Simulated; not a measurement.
```cif
data_ir13pt12
_symmetry_space_group_name_H-M 'P 1'
_symmetry_Int_Tables_number 1
_cell_length_a 2.7149
_cell_length_b 2.7149
_cell_length_c 64.5421
_cell_angle_alpha 90.000
_cell_angle_beta 90.000
_cell_angle_gamma 90.000
_cell_volume 475.71
loop_
_atom_site_label
_atom_site_type_symbol
_atom_site_fract_x
_atom_site_fract_y
_atom_site_fract_z
_atom_site_occupancy
Ir1 Ir 0.00000 0.00000 0.10846 1
Ir2 Ir 0.50000 0.50000 0.13820 1
Ir3 Ir 0.00000 0.00000 0.16794 1
Ir4 Ir 0.50000 0.50000 0.19769 1
Ir5 Ir 0.00000 0.00000 0.22743 1
Ir6 Ir 0.50000 0.50000 0.25717 1
Ir7 Ir 0.00000 0.00000 0.28692 1
Ir8 Ir 0.50000 0.50000 0.31666 1
Ir9 Ir 0.00000 0.00000 0.34640 1
Ir10 Ir 0.50000 0.50000 0.37615 1
Ir11 Ir 0.00000 0.00000 0.40589 1
Ir12 Ir 0.50000 0.50000 0.43563 1
Ir13 Ir 0.00000 0.00000 0.46538 1
Pt14 Pt 0.00000 0.00000 0.54285 1
Pt15 Pt 0.50000 0.50000 0.57455 1
Pt16 Pt 0.00000 0.00000 0.60625 1
Pt17 Pt 0.50000 0.50000 0.63795 1
Pt18 Pt 0.00000 0.00000 0.66965 1
Pt19 Pt 0.50000 0.50000 0.70134 1
Pt20 Pt 0.00000 0.00000 0.73304 1
Pt21 Pt 0.50000 0.50000 0.76474 1
Pt22 Pt 0.00000 0.00000 0.79644 1
Pt23 Pt 0.50000 0.50000 0.82814 1
Pt24 Pt 0.00000 0.00000 0.85984 1
Pt25 Pt 0.50000 0.50000 0.89154 1
_calc_subject 'Ir(100) / 5.0 Å vacuum / Pt(100): current against voltage'
_calc_method 'plane-wave DFT, LDA, PAW files; density and current solved under bias between two reservoirs (Landauer), atoms on ideal sites; PAW set soft_1 (and 2 further levels or steps)'
_calc_program 'unnamed code'
_calc_settings_of_one_run 'cutoff 420 eV, 7×7×1 k-mesh, Fermi-Dirac occupations, smearing width 0.1 eV, left face Ir(100), right face Pt(100), gap 5 A, plane to plane, PAW set soft 1'
_calc_cost '2 runs, 55 min in all on 4 threads of Arm Neoverse V1, shared host (the runs of this entry)'
_calc_notes 'The program’s warnings: xc potential rough in thin density. Spin-orbit coupling is left out, which matters for Ir and Pt.'
_calc_conductance_at_0_v '6.8e13 S/m²'
_calc_current_density_at_minus_1_v '-8.40e13 A/m²'
_calc_current_density_at_minus_0p5_v '-4.28e13 A/m²'
_calc_current_density_at_0p5_v '3.57e13 A/m²'
_calc_current_density_at_1_v '7.41e13 A/m²'
_calc_voltage_drop_at_1_v '0.966 V'
```

[Logs are printed without paths, hosts, clocks, repeated set-up lines and the standing remarks that a program may print on its own settings, such as how far it seeks lower states.]

[Hosts, paths, dates, database ids (printed as entryN), source tags and the programs' standing remarks are cut or masked in the printed files.]
